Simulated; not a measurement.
Entries from a set of simulations; values are calculated unless marked as measured. Some values are withheld and marked by numbers in brackets.

## Lattice dynamics of (MgO)3(LiF)1 [001] superlattice, started as rocksalt type

It takes space group P4/mmm (No. 123, tetragonal). Conventional cell: a = 2.980 Å, b = 2.980 Å, c = 8.467 Å, α = 90.00°, β = 90.00°, γ = 90.00°. Nearest to F lie 4 Li at 2.11 Å and 2 Mg at 2.11 Å. Li has 2 O at 2.08 Å and 4 F at 2.11 Å nearest. Nearest to Mg lie 5 O at 2.11 to 2.12 Å and 1 F at 2.11 Å. Mg has 6 O at 2.11 to 2.16 Å nearest. Nearest to O lie 1 Li at 2.08 Å and 5 Mg at 2.11 to 2.16 Å. Nearest to O lie 6 Mg at 2.11 to 2.12 Å. Farther neighbours and most contacts between anions are not listed.

```xyz
8
Lattice="2.1075 2.1075 0.0000 -2.1075 2.1075 0.0000 0.0000 0.0000 8.4669" Properties=species:S:1:pos:R:3 pbc="T T T"
F     0.0000    0.0000    6.3502
Li    0.0000    2.1075    6.3502
Mg    0.0000    0.0000   -0.0052
Mg    0.0000    2.1075    2.1167
Mg    0.0000    0.0000    4.2387
O     0.0000    2.1075   -0.0386
O     0.0000    0.0000    2.1167
O     0.0000    2.1075    4.2720
```

| Quantity | Value |
| --- | --- |
| method | DFT PBE, scalar-relativistic, plane waves, PAW |
| program | unnamed code |
| settings of one run | cutoff 420 eV, 8×8×4 k-mesh, fixed occupations |
| cost | 1 run, 1.8 min in all on 8 threads of Arm Neoverse V2, shared host (the runs of this entry) |
| notes | The structure was built from a prototype and need not be the compound’s stable phase. The starting cell was built on a prototype and not taken from a measurement, so the phase need not exist. These are harmonic frequencies at zero temperature: anharmonic shifts, linewidths and thermal expansion are left out. |
| space group (within 0.01 Å) | P4/mmm |
| volume per atom | 9.40 Å³ |
| gap on the k-mesh | 4.76 eV |
| highest optical mode at the zone centre (no LO-TO term) | 581 cm⁻¹ |
| top of the zone-centre spectrum with the field | [1] |
| lowest optical zone-centre mode | 191 cm⁻¹ |
| mean high-frequency dielectric constant | 2.93 |
| mean static dielectric constant | 11.4 |
| largest Born charge (third of the trace) | 1.97 e |
| imaginary modes at Γ (the only wavevector solved) | none |

Fill in the bracketed values.

[1] top of the zone-centre spectrum with the field ((MgO)3(LiF)1 [001] superlattice, started as rocksalt type): 680 cm⁻¹. With the macroscopic field of the longitudinal modes the top of the zone-centre spectrum lies at 680 cm⁻¹, against 581 cm⁻¹ without it.

[Logs are printed without paths, hosts, clocks, repeated set-up lines and the standing remarks that a program may print on its own settings, such as how far it seeks lower states.]

[Hosts, paths, dates, database ids (printed as entryN), source tags and the programs' standing remarks are cut or masked in the printed files.]
